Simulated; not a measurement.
Entries from a set of simulations; values are calculated unless marked as measured.

```cif
data_ag8au
_symmetry_space_group_name_H-M 'P 1'
_symmetry_Int_Tables_number 1
_cell_length_a 2.8921
_cell_length_b 2.8921
_cell_length_c 36.8909
_cell_angle_alpha 90.000
_cell_angle_beta 90.000
_cell_angle_gamma 60.000
_cell_volume 267.22
loop_
_atom_site_label
_atom_site_type_symbol
_atom_site_fract_x
_atom_site_fract_y
_atom_site_fract_z
_atom_site_occupancy
Ag1 Ag 0.33333 0.33333 0.25026 1
Ag2 Ag 0.66667 0.66667 0.31103 1
Ag3 Ag 0.00000 0.00000 0.37198 1
Ag4 Ag 0.33333 0.33333 0.43599 1
Ag5 Ag 0.66667 0.66667 0.50000 1
Ag6 Ag 0.00000 0.00000 0.56401 1
Ag7 Ag 0.33333 0.33333 0.62521 1
Ag8 Ag 0.66667 0.66667 0.68604 1
Au9 Au 0.00000 0.00000 0.74781 1
_calc_subject 'Slab bands of 1 layer of Au on Ag(111)'
_calc_method 'plane-wave DFT, LDA, built-in PAW (and 2 further levels or steps)'
_calc_program 'unnamed code'
_calc_settings_of_one_run 'cutoff 420 eV, 18×18×1 k-mesh, Fermi-Dirac occupations, smearing width 0.05 eV, surface 1 layer of Au on Ag(111)'
_calc_cost '5 runs, 38 min in all on 4 threads of Arm Neoverse V1, shared host (the runs of this entry)'
_calc_notes 'The program’s warnings: xc potential rough in thin density. The in-plane lattice is held at a typed value, so part of the relaxation answers the strain against the functional’s own lattice constant. Image-potential states are missing at this level, since the potential falls off too fast in the vacuum.'
_calc_work_function_upper_face '5.34 eV'
_calc_work_function_lower_face '4.80 eV'
_calc_largest_split_over_2k_that_stays_linear_in_k '0.153 eV Å'
_calc_level_with_weight_on_the_outer_layers_nearest_the_fermi_level_at_the_zone_centre '0.114 eV'
_calc_level_with_weight_on_the_outer_layers_nearest_the_fermi_level_at_k '-2.45 eV'
_calc_level_with_weight_on_the_outer_layers_nearest_the_fermi_level_at_m '-0.333 eV'
```

[Logs are printed without paths, hosts, clocks, repeated set-up lines and the standing remarks that a program may print on its own settings, such as how far it seeks lower states.]

[Hosts, paths, dates, database ids (printed as entryN), source tags and the programs' standing remarks are cut or masked in the printed files.]

[Maps of the electrostatic potential energy from the program leave out the sawtooth potential of an applied field or a dipole correction, so their vacuum need not be flat; planar profiles and work functions include it.]
